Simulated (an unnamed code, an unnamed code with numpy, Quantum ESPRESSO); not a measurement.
# Ba2SeO (invented, CuAu-ordered zincblende type): band edges in two programs, part 5 of 5

Wanted: the same band-edge quantities of Ba2SeO (invented, CuAu-ordered zincblende type) from two programs at one cell.

Quantum ESPRESSO 7.5 and the unnamed code; DFT PBE, scalar-relativistic, plane waves, GBRV ultrasoft pseudopotentials (the session's first sound run).

So far. Step 6 (Deformation potentials, Quantum ESPRESSO): One per cent more volume, by uniform scaling, moves the gap of 1.83 eV by -12 meV. Step 7 (Zone-centre phonons and dielectric response, Quantum …): The principal values of the ε∞ are 4.15, 4.15 and 4.45. Mean Born charge (rows field, columns displacement), before the sum rule: O1 -2.46, Se2 -2.16, Ba3 2.31 e.

## Step 8: Modes, infrared intensities and the static constant, Quantum ESPRESSO

The dynamical matrix is diagonalised with the sum rule, and the modes' dipoles give the ionic part of the static constant.

Input file dynmat.in:

```
&INPUT
  fildyn = 'g.dyn'
  asr    = 'simple'
  fileig = 'dynmat.eig'
  lperm  = .true.
/
```

Started as:

```bash
> dynmat.x -in dynmat.in > dynmat.out
```

Numbers of over 12 decimals in the logs are rounded to 6 here.

Log:

```text
[banner, memory and clock lines left out]
Program DYNMAT v.7.5

     Reading Dynamical Matrix from file g.dyn
     ...Force constants read
     ...epsilon and Z* read
     A direction for q was not specified:TO-LO splitting will be absent

     Polarizability (A^3 units)
     multiply by 0.479921 for Clausius-Mossotti correction
        35.995402    0.000000    0.000000
        -0.000000   35.995402    0.000000
         0.000000    0.000000   39.475561

     IR activities are in (D/A)^2/amu units

# mode   [cm-1]    [THz]      IR
    1     -0.00   -0.0000    0.0000
    2      0.00    0.0000    0.0000
    3      0.00    0.0000    0.0000
    4     62.48    1.8732    0.2826
    5     62.48    1.8732    0.2826
    6    118.12    3.5410    0.0000
    7    133.97    4.0164    0.3015
    8    133.97    4.0164    0.3015
    9    145.91    4.3743    4.1543
   10    191.90    5.7530   11.8197
   11    191.90    5.7530   11.8197
   12    282.37    8.4653    7.0133

Electronic dielectric permittivity tensor (relative, adimensional)
         4.149522    0.000000    0.000000
        -0.000000    4.149522    0.000000
         0.000000    0.000000    4.454028

 ... with zone-center polar mode contributions
        10.240487   -0.000000    0.000000
        -0.000000   10.240487    0.000000
         0.000000    0.000000    8.658028

84 [cm-1]
 (  0.060097   0.000000    -0.400855   0.000000    -0.000000   0.000000   )
 ( -0.109439   0.000000     0.729974   0.000000    -0.000000   0.000000   )
 (  0.077107   0.000000     0.141240   0.000000     0.000000   0.000000   )
 ( -0.021175   0.000000    -0.514317   0.000000     0.000000   0.000000   )
     freq (    8) =       4.016397 [THz] =     133.972584 [cm-1]
 ( -0.400855   0.000000    -0.060097   0.000000     0.000000  -0.000000   )
 (  0.729974   0.000000     0.109439   0.000000    -0.000000   0.000000   )
 ( -0.514317   0.000000     0.021175  -0.000000     0.000000  -0.000000   )
 (  0.141240  -0.000000    -0.077107   0.000000    -0.000000   0.000000   )
     freq (    9) =       4.374303 [THz] =     145.911055 [cm-1]
 ( -0.000000   0.000000     0.000000   0.000000    -0.138829   0.000000   )
 ( -0.000000   0.000000    -0.000000   0.000000    -0.913331   0.000000   )
 (  0.000000  -0.000000    -0.000000   0.000000     0.270696   0.000000   )
 ( -0.000000   0.000000     0.000000   0.000000     0.270696   0.000000   )
     freq (   10) =       5.753045 [THz] =     191.900931 [cm-1]
 (  0.965414   0.000000    -0.232538   0.000000    -0.000000   0.000000   )
 (  0.053212   0.000000    -0.012817   0.000000    -0.000000   0.000000   )
 ( -0.065526   0.000000     0.018679   0.000000    -0.000000   0.000000   )
 ( -0.077548   0.000000     0.015783   0.000000     0.000000   0.000000   )
     freq (   11) =       5.753045 [THz] =     191.900931 [cm-1]
 (  0.232538   0.000000     0.965414   0.000000    -0.000000   0.000000   )
 (  0.012817   0.000000     0.053212   0.000000     0.000000   0.000000   )
 ( -0.015783   0.000000    -0.077548   0.000000    -0.000000   0.000000   )
 ( -0.018679   0.000000    -0.065526   0.000000    -0.000000   0.000000   )
     freq (   12) =       8.465250 [THz] =     282.370348 [cm-1]
 ( -0.000000   0.000000     0.000000   0.000000    -0.996116   0.000000   )
 ( -0.000000   0.000000     0.000000   0.000000     0.069800   0.000000   )
 ( -0.000000   0.000000    -0.000000   0.000000     0.037956   0.000000   )
 (  0.000000   0.000000     0.000000   0.000000     0.037956   0.000000   )
 **************************************************************************
```

Unit eigenvectors of the mass-weighted matrix after the sum rule; no LO-TO term. The modes at Γ (shares of kinetic energy by element, %):

| mode | frequency (cm⁻¹) | symmetry | O % | Se % | Ba % |
| --- | --- | --- | --- | --- | --- |
| 1 | 0.0 | E X_5 W_3 I+R | 4 | 21 | 74 |
| 2 | 0.0 | E X_5 W_3 I+R | 4 | 21 | 74 |
| 3 | 0.0 | B_2 X_3 W_2 I+R | 4 | 21 | 74 |
| 4 | 62.5 | E X_5 W_3 I+R | 3 | 27 | 70 |
| 5 | 62.5 | E X_5 W_3 I+R | 3 | 27 | 70 |
| 6 | 118.1 | A_1 X_1 W_1 R | 0 | 0 | 100 |
| 7 | 134.0 | E X_5 W_3 I+R | 3 | 50 | 47 |
| 8 | 134.0 | E X_5 W_3 I+R | 3 | 50 | 47 |
| 9 | 145.9 | B_2 X_3 W_2 I+R | 0 | 76 | 23 |
| 10 | 191.9 | E X_5 W_3 I+R | 90 | 1 | 9 |
| 11 | 191.9 | E X_5 W_3 I+R | 90 | 1 | 9 |
| 12 | 282.4 | B_2 X_3 W_2 I+R | 95 | 2 | 2 |

Each mode apart, no LO-TO term. Infrared lines, with heights relative to the strongest:

| position (cm⁻¹) | lines merged | label | IR intensity, relative |
| --- | --- | --- | --- |
| 62 | 2 | E X_5 W_3 I+R | 2.4 |
| 118 | 1 | A_1 X_1 W_1 R | 0.0 |
| 134 | 2 | E X_5 W_3 I+R | 2.6 |
| 146 | 1 | B_2 X_3 W_2 I+R | 18 |
| 192 | 2 | E X_5 W_3 I+R | 100 |
| 282 | 1 | B_2 X_3 W_2 I+R | 30 |

ε₀ (ions relaxed, fixed cell):

```
10.24  0.00  0.00
 0.00 10.24  0.00
 0.00  0.00  8.66
```

The highest mode in this list at Γ, 282.4 cm⁻¹, is mostly motion of O (95 % of the kinetic energy). The strongest infrared line lies at 192 cm⁻¹ (E X_5 W_3 I+R), followed by 282 (B_2 X_3 W_2 I+R) and 146 (B_2 X_3 W_2 I+R).

## Step 9: Bands over the whole zone, the unnamed code

This step: DFT PBE, scalar-relativistic, plane waves, PAW; PAW set soft_1 (unnamed code).

Input file input.yaml:

```yaml
crystal:
  lattice:
    - [4.685353978, 0.0, 0.0]
    - [0.0, 4.685353978, 0.0]
    - [0.0, 0.0, 6.542255405]
  atoms:
    - { symbol: O, position: [0.0, 0.0, 0.0] }
    - { symbol: Se, position: [0.5, 0.5, 0.5] }
    - { symbol: Ba, position: [0.0, 0.5, 0.1877512298] }
    - { symbol: Ba, position: [0.5, 0.0, 0.8122487702] }
kpoints:
  mp_grid: { grid: [6, 6, 4] }
  band_path:
    path:
      - [[0.0, 0.0, 0.0], [0.0, 0.5, 0.0], [0.5, 0.5, 0.0], [0.0, 0.0, 0.0], [0.0, 0.0, 0.5], [0.0, 0.5, 0.5], [0.5, 0.5, 0.5], [0.0, 0.0, 0.5]]
      - [[0.0, 0.5, 0.0], [0.0, 0.5, 0.5]]
      - [[0.5, 0.5, 0.0], [0.5, 0.5, 0.5]]
    npoints: 8
hamiltonian:
  xc: pbe
  pseudopotentials: { kind: paw, paw: { folder: soft_1 } }
scf:
  occupations: { method: gaussian, width: 0.01 }
  n_extra_bands: 10
output:
  eigenvalues: true
  boltztrap: { nscf_kmesh: [12, 12, 10] }
checkpoint:
  read: start.run
  write: ck
  compress: false
  write_wavefunctions: false
  write_every: 100000
```

Started as:

```bash
> dft run input.yaml --threads 4 --pin off --max-ram 9216MiB --backend cpu --events-out ev --progress --plain --runs-dir out
```

Log:

```text
Warning: checkpoint.read: basis.xc_grid differs: saved 2, current 1 (points along each axis for each point of the dense box; where the key is left out runs that use forces, runs that use the stress, dielectric runs by a finite field, finite-displacement phonons, runs of phonons.displacement_patterns under a GGA or a meta-GGA, phonons by method: dfpt, dielectric runs by the response, runs on support functions, runs on [...]
[...]
--- Band table (eV; the first three rows and the last of 30) ---
  k-point 0: bands = [... 17 lower, 3.9227, 3.9227, 4.8005, 4.8005, 6.6202, 8.0571, 8.9360, 9.8902, ... 6 higher]
  k-point 1: bands = [... 17 lower, 4.0018, 4.0018, 4.6824, 4.6824, 7.1982, 8.1795, 9.1830, 9.9743, ... 6 higher]
  k-point 2: bands = [... 17 lower, 4.1196, 4.1196, 4.5271, 4.5271, 7.9405, 8.5116, 9.0704, 9.6710, ... 6 higher]
  k-point 29: bands = [... 17 lower, 4.1985, 4.1985, 4.4023, 4.7050, 7.9192, 8.4273, 8.4273, 8.5152, ... 6 higher]
[key lines of the parts left out:]
SCF converged after 3 iterations
Free energy (F): -17941.803973 eV
Fermi energy:    5.710354 eV
```

It took 24 s on 4 threads; peak memory 0.68 GiB; 93 s of CPU time.

This step gave:

| Quantity | Value |
| --- | --- |
| free energy | -17941.8040 eV |
| energy per atom | -4485.4510 eV |
| volume per atom | 35.90 Å³/atom |
| gap on the ground-state mesh | 1.820 eV |
| direct gap on the ground-state mesh | 1.820 eV |

Electronic bands along the path, in eV, zero at the Fermi level of the run; v1 is the highest filled band, c1 the lowest empty one:

| point | v4 | v3 | v2 | v1 | c1 | c2 | c3 | c4 |
| --- | --- | --- | --- | --- | --- | --- | --- | --- |
| Γ | -1.79 | -1.79 | -0.91 | -0.91 | 0.91 | 2.35 | 3.23 | 4.18 |
| halfway | -1.75 | -1.66 | -1.23 | -1.01 | 1.46 | 2.94 | 3.29 | 3.38 |
| X | -1.72 | -1.60 | -1.52 | -1.11 | 2.13 | 3.02 | 3.43 | 3.86 |
| halfway | -1.57 | -1.51 | -1.17 | -1.10 | 2.08 | 3.08 | 3.12 | 3.83 |
| M | -1.33 | -1.23 | -1.23 | -1.01 | 2.23 | 2.71 | 3.41 | 3.41 |
| halfway | -1.68 | -1.45 | -1.21 | -1.12 | 1.75 | 3.02 | 3.21 | 3.53 |
| Γ | -1.79 | -1.79 | -0.91 | -0.91 | 0.91 | 2.35 | 3.23 | 4.18 |
| halfway | -1.71 | -1.71 | -1.03 | -1.03 | 1.49 | 2.47 | 3.47 | 4.26 |
| Z | -1.59 | -1.59 | -1.18 | -1.18 | 2.23 | 2.80 | 3.36 | 3.96 |
| halfway | -1.67 | -1.52 | -1.41 | -1.20 | 2.37 | 2.78 | 3.75 | 4.13 |
| R | -1.66 | -1.64 | -1.53 | -1.23 | 2.09 | 3.60 | 3.85 | 4.01 |
| halfway | -1.57 | -1.54 | -1.33 | -1.21 | 2.07 | 3.13 | 3.18 | 3.42 |
| A | -1.51 | -1.51 | -1.31 | -1.00 | 2.21 | 2.72 | 2.72 | 2.81 |
| halfway | -1.68 | -1.45 | -1.38 | -1.32 | 2.23 | 3.11 | 3.52 | 3.68 |
| Z | -1.59 | -1.59 | -1.18 | -1.18 | 2.23 | 2.80 | 3.36 | 3.96 |
| jump to X | -1.72 | -1.60 | -1.52 | -1.11 | 2.13 | 3.02 | 3.43 | 3.86 |
| halfway | -1.70 | -1.61 | -1.52 | -1.17 | 2.13 | 3.41 | 3.47 | 3.94 |
| R | -1.66 | -1.64 | -1.53 | -1.23 | 2.09 | 3.60 | 3.85 | 4.01 |
| jump to M | -1.33 | -1.23 | -1.23 | -1.01 | 2.23 | 2.71 | 3.41 | 3.41 |
| halfway | -1.32 | -1.32 | -1.32 | -1.01 | 2.22 | 2.76 | 3.04 | 3.04 |
| A | -1.51 | -1.51 | -1.31 | -1.00 | 2.21 | 2.72 | 2.72 | 2.81 |

On this path the gap is direct, 1.82 eV, with the valence top at Γ and the conduction bottom at Γ.

## Step 10: Effective masses, the unnamed code

input.yaml, the sections that differ from step 9:

```yaml
kpoints:
  mp_grid: { grid: [6, 6, 4] }
output:
  eigenvalues: true
  eigenstates:
    kpoints:
      - [0.0, 0.0, 0.0]
      - [0.005965578, 0.0, 0.0]
      - [0.0, 0.005965578, 0.0]
      - [0.0, 0.0, 0.008329858]
      - [0.004218301, 0.004218301, 0.0]
      - [0.004218301, -0.004218301, 0.0]
      - [0.004218301, 0.0, 0.005890099]
      - [0.004218301, 0.0, -0.005890099]
      [... 151 more points cut here ...]
# crystal, hamiltonian, scf, checkpoint: as in step 9
```

Log:

```text
[...]
Crystal: 4 atoms, lattice volume = 143.619 Å³
Basis set: ecut = 420 eV, 2805 PW (Γ)
Bands: 31, of which v1, the nominal top of the filled ones, is band 21 counted from 1 (20 counted from 0)
Symmetry: 8 space group operations
[...]
k-points: 30 of 144 (time reversal used)
[...]
--- Band table (eV; the first three rows and the last of 30) ---
  k-point 0: bands = [... 17 lower, 3.9227, 3.9227, 4.8005, 4.8005, 6.6202, 8.0571, 8.9360, 9.8902, ... 6 higher]
  k-point 1: bands = [... 17 lower, 4.0018, 4.0018, 4.6824, 4.6824, 7.1982, 8.1795, 9.1830, 9.9743, ... 6 higher]
  k-point 2: bands = [... 17 lower, 4.1196, 4.1196, 4.5271, 4.5271, 7.9405, 8.5116, 9.0704, 9.6710, ... 6 higher]
  k-point 29: bands = [... 17 lower, 4.1985, 4.1985, 4.4023, 4.7050, 7.9192, 8.4273, 8.4273, 8.5152, ... 6 higher]
[key lines of the parts left out:]
SCF converged after 3 iterations
Free energy (F): -17941.803973 eV
Fermi energy:    5.710354 eV
```

It took 19 s on 4 threads; peak memory 0.65 GiB.

This step gave:

- gap: 1.820 eV
- least direct gap at the extrema: 1.820 eV

Principal masses from central differences at 0.008 and 0.03 1/Å; none where several bands meet, where no mass tensor could be fitted or where the gap at the point is too small for a parabola. Band extrema:

| band | point | k1 | k2 | k3 | valleys in the zone | degeneracy | E - E_VBM (eV) | direct gap there (eV) | m1 (m_e) | m2 (m_e) | m3 (m_e) | DOS mass of one valley (m_e) | conductivity mass (m_e) | non-parabolicity (1/eV) |
| --- | --- | --- | --- | --- | --- | --- | --- | --- | --- | --- | --- | --- | --- | --- |
| conduction | Γ | 0 | 0 | 0 | 1 | 1 | 1.82 | 1.82 | 0.318 | 0.474 | 0.474 | 0.415 | 0.407 | - |
| valence | Γ | 0 | 0 | 0 | 1 | 2 | 0 | 1.82 | - | - | - | - | - | - |
| valence | Γ-M 0.86 | 0.4278 | 0.4278 | 0 | 4 | 1 | -0.0869 | 3.148 | 2.77 | 6.47 | 6.68 | 4.93 | 4.51 | - |

Cartesian directions of the cell. Directional masses, by row:

| band | point | branch from the edge | offset from the edge (eV) | m along 100 (m_e) | m along 010 (m_e) | m along 001 (m_e) | m along 110 (m_e) | m along 101 (m_e) | m along 011 (m_e) | m along 111 (m_e) |
| --- | --- | --- | --- | --- | --- | --- | --- | --- | --- | --- |
| conduction | Γ | 1 | 0 | 0.474 | 0.474 | 0.318 | 0.474 | 0.381 | 0.381 | 0.407 |
| valence | Γ | 1 | 0 | 3.39 | 3.39 | 1.64 | 1.66 | 2.22 | 2.22 | 1.66 |
| valence | Γ | 2 | 0 | 0.902 | 0.902 | 1.64 | 1.26 | 1.17 | 1.17 | 1.35 |
| valence | Γ-M 0.86 | 1 | 0 | 3.91 | 3.91 | 6.83 | 2.76 | 4.88 | 4.88 | 3.43 |

The refined gap is 1.820 eV, within a few meV of the value on the ground-state mesh. Spin–orbit coupling is left out, and with these heavy atoms it can move the edges and change the masses.

## Step 11: Transport from the interpolated bands, the unnamed code

This step: DFT PBE, scalar-relativistic, plane waves, PAW; PAW set soft_1 (unnamed code with numpy post-processing).

Numbers from this step:

- hole density-of-states mass at 300 K: 3.42 m_e, all valleys
- electron density-of-states mass at 300 K: 0.429 m_e, all valleys; rough where light
- gap used: 1.820 eV

Mean of the diagonal. The Seebeck coefficient by n-type doping:

| n-type doping (cm^-3) | 300 K (μV/K) | 600 K (μV/K) | 900 K (μV/K) |
| --- | --- | --- | --- |
| 1.0e17 | -581 | -674 | -731 |
| 1.0e18 | -383 | -476 | -533 |
| 3.0e18 | -291 | -382 | -438 |
| 1.0e19 | -195 | -282 | -336 |
| 3.0e19 | -120 | -195 | -246 |
| 1.0e20 | -61.1 | -114 | -157 |
| 3.0e20 | -32.1 | -63.5 | -93.4 |
| 1.0e21 | -16.6 | -33.1 | -49.6 |

Mean of the diagonal. Table of Seebeck coefficient by p-type doping:

| p-type doping (cm^-3) | 300 K (μV/K) | 600 K (μV/K) | 900 K (μV/K) |
| --- | --- | --- | --- |
| 1.0e17 | 863 | 985 | 1028 |
| 1.0e18 | 664 | 786 | 839 |
| 3.0e18 | 570 | 692 | 744 |
| 1.0e19 | 467 | 588 | 640 |
| 3.0e19 | 374 | 494 | 546 |
| 1.0e20 | 278 | 392 | 443 |
| 3.0e20 | 201 | 301 | 349 |
| 1.0e21 | 135 | 206 | 249 |

Settings: bands on 12×12×10 points, 1095 star functions (5 a point), sums on 72×72×55; no shift of the gap.

The thermal density-of-states mass of electrons, 0.43 mₑ, agrees with 0.41 mₑ from the curvature and the valley count.

## Step 12: Deformation potentials, the unnamed code

This step gave:

```
modulus for uniform scaling (Voigt)     : 32.3 GPa
conduction volume potential             : -1.515 eV, from the deepest semicore band
valence volume potential                : -0.399 eV, from the deepest semicore band
longitudinal constants                  : 46.1, 46.1, 30.7 GPa, along x, y and z of the run's Cartesian frame, ions relaxed
effective acoustic potentials           : 2.37, 0.75 eV, electrons and holes, as the scattering model takes them: the volume part, with a shear part where a uniaxial potential or b and d were obtained; below cubic symmetry the r.m.s. over the strain directions that were run, each counted once
bulk modulus                            : 30.6 GPa
volume deformation potential of the gap : -1.117 eV, dE_gap/dlnV
pressure coefficient of the gap         : 85.4 meV/GPa
```

Central differences at +-0.005; hydro per unit volume strain; mean over a degenerate set; potential at the nuclei: smooth potential under a Gaussian of 0.2 Å, mean over atoms; neither reference gives absolute potentials. Deformation, by row:

| strain | band | point | kx (Å⁻¹) | ky (Å⁻¹) | kz (Å⁻¹) | dE/d(strain), from the electrostatic potential at the nuclei (eV) | the same from the deepest semicore band (eV) | lowest branch less the mean (eV) | highest branch less the mean (eV) |
| --- | --- | --- | --- | --- | --- | --- | --- | --- | --- |
| hydro | conduction | Γ | 0 | 0 | 0 | 0.292 | -1.515 | - | - |
| hydro | valence | Γ | 0 | 0 | 0 | 1.409 | -0.399 | 0 | 0 |
| xx | conduction | Γ | 0 | 0 | 0 | 0.692 | -0.615 | - | - |
| xx | valence | Γ | 0 | 0 | 0 | 0.981 | -0.327 | -0.85 | 0.85 |
| zz | conduction | Γ | 0 | 0 | 0 | -0.502 | -3.298 | - | - |
| zz | valence | Γ | 0 | 0 | 0 | 2.263 | -0.533 | 0 | 0 |

One per cent more volume, by uniform scaling, moves the gap of 1.82 eV by -11 meV.

## Step 13: Zone-centre phonons and dielectric response, the unnamed code

The force constants come from the linear response of the density to a displacement.

This step: DFT PBE, scalar-relativistic, plane waves, PAW; PAW set soft_1 (unnamed code).

input.yaml, the sections that differ from step 10:

```yaml
scf:
  occupations: { method: fixed }
output:
  eigenvalues: true
phonons:
  method: dfpt
  dielectric: true
  rigid_motions: translations
# crystal, kpoints, hamiltonian: as in step 10
# checkpoint: removed
```

Log:

```text
[...]
Crystal: 4 atoms, lattice volume = 143.619 Å³
Basis set: ecut = 420 eV, 2805 PW (Γ), exchange–correlation on 64×64×90 points (8 copies of the dense FFT grid, shifted against one another)
Bands: 26, of which v1, the nominal top of the filled ones, is band 21 counted from 1 (20 counted from 0)
Symmetry: 8 space group operations
k-points: 76 of 144 (irreducible under 1 space group operation, time reversal used)
[...]
optical modes at Γ + LO–TO along q̂ = [1.0000, 0.0000, 0.0000]:
      ω (cm⁻¹)  modes    IR ((D/Å)²/amu)
[...]
optical modes at Γ + LO–TO along q̂ = [0.0000, 1.0000, 0.0000]:
      ω (cm⁻¹)  modes    IR ((D/Å)²/amu)
[...]
optical modes at Γ + LO–TO along q̂ = [0.0000, 0.0000, 1.0000]:
      ω (cm⁻¹)  modes    IR ((D/Å)²/amu)
[...]
129.89      2             0.1297
        173.00      1             1.7892
        177.52      2            23.8094
        323.47      1             9.3674
[key lines of the parts left out:]
SCF converged after 12 iterations
Free energy (F): -17941.803886 eV
Fermi energy:    4.800433 eV
```

Elapsed: 1.7 min, on 4 threads; peak memory 1.6 GiB.

Numbers from this step:

```yaml
free_energy: -17941.8039 eV
vbm_k: 0, 0, 0
cbm_k: 0, 0, 0
point_group: -42m
```

ε∞:

```
4.13 0.00 0.00
0.00 4.13 0.00
0.00 0.00 4.45
```

ε₀ (ions relaxed, fixed cell):

```
11.31  0.00  0.00
 0.00 11.31  0.00
 0.00  0.00  8.87
```

Born charge (rows field, columns displacement) (e), principal values of the symmetric part by kind of site:

| atom | atoms with these values | low | middle | high | mean |
| --- | --- | --- | --- | --- | --- |
| O1 | 1 | -2.56 | -2.56 | -2.25 | -2.46 |
| Se2 | 1 | -2.55 | -1.97 | -1.97 | -2.16 |
| Ba3 | 2 | 1.95 | 2.40 | 2.58 | 2.31 |

In full for Ba3:

```
1.95 0.00 0.00
0.00 2.58 0.00
0.00 0.00 2.40
```

The ions raise the dielectric constant from 4.23 to 10.5, as means over the axes. At Γ itself the modes leave out the LO-TO term; with it the longitudinal polar modes lie above their transverse partners.

## Step 14: Results

```json
{
 "gap": "1.83 (Quantum ESPRESSO), 1.82 (unnamed code) eV",
 "electron conductivity mass": "0.409 (Quantum ESPRESSO), 0.407 (unnamed code) mₑ",
 "Seebeck, n-type 1e19 cm⁻³, 300 K": "-195 (Quantum ESPRESSO), -195 (unnamed code) µV/K",
 "Seebeck, p-type 1e19 cm⁻³, 300 K": "484 (Quantum ESPRESSO), 467 (unnamed code) µV/K",
 "volume deformation potential of the gap": "-1.15 (Quantum ESPRESSO), -1.12 (unnamed code) eV",
 "pressure coefficient of the gap": "95 (Quantum ESPRESSO), 85.4 (unnamed code) meV/GPa",
 "bulk modulus": "31.9 (Quantum ESPRESSO), 30.6 (unnamed code) GPa",
 "ε∞": "4.25 (Quantum ESPRESSO), 4.23 (unnamed code)",
 "static dielectric constant": "9.71 (Quantum ESPRESSO), 10.5 (unnamed code)"
}
```

The gaps differ by 12 meV. Among the quantities of the table that exceed 0.2 in their units, and the masses, the largest relative difference is in the pressure coefficient of the gap (10 %), and the median over these 9 is 2.6 %. The programs use different potentials, which explains part of the differences. Potentials of a single edge depend on each program's reference level, so only differences of edges are ranked here. The runs shown took, of CPU time, 9.3 min in the unnamed code, on shared hosts. The structure was relaxed in Quantum ESPRESSO beforehand. The strained runs behind the potentials are not shown. Semilocal functionals usually give gaps that are too small, and light masses that are too light along with them. Spin–orbit coupling is left out, which can shift and split bands of the heavier elements. The structure was built on a prototype and is not known to exist; its stability against other structures was not tested. Heavy hole masses rest on level differences of a few meV, which the changing plane-wave count disturbs at this cutoff; they can be off by a quarter. Below cubic symmetry pressure strains the axes unequally, so the pressure coefficient is built from the potentials along the axes and differs from −a/B.

[Launcher and loader lines and one remark on files are left out of these logs.]

[Logs are printed without paths, hosts, clocks, repeated set-up lines and the standing remarks that a program may print on its own settings, such as how far it seeks lower states.]

[Hosts, paths, dates, database ids (printed as entryN), source tags and the programs' standing remarks are cut or masked in the printed files.]
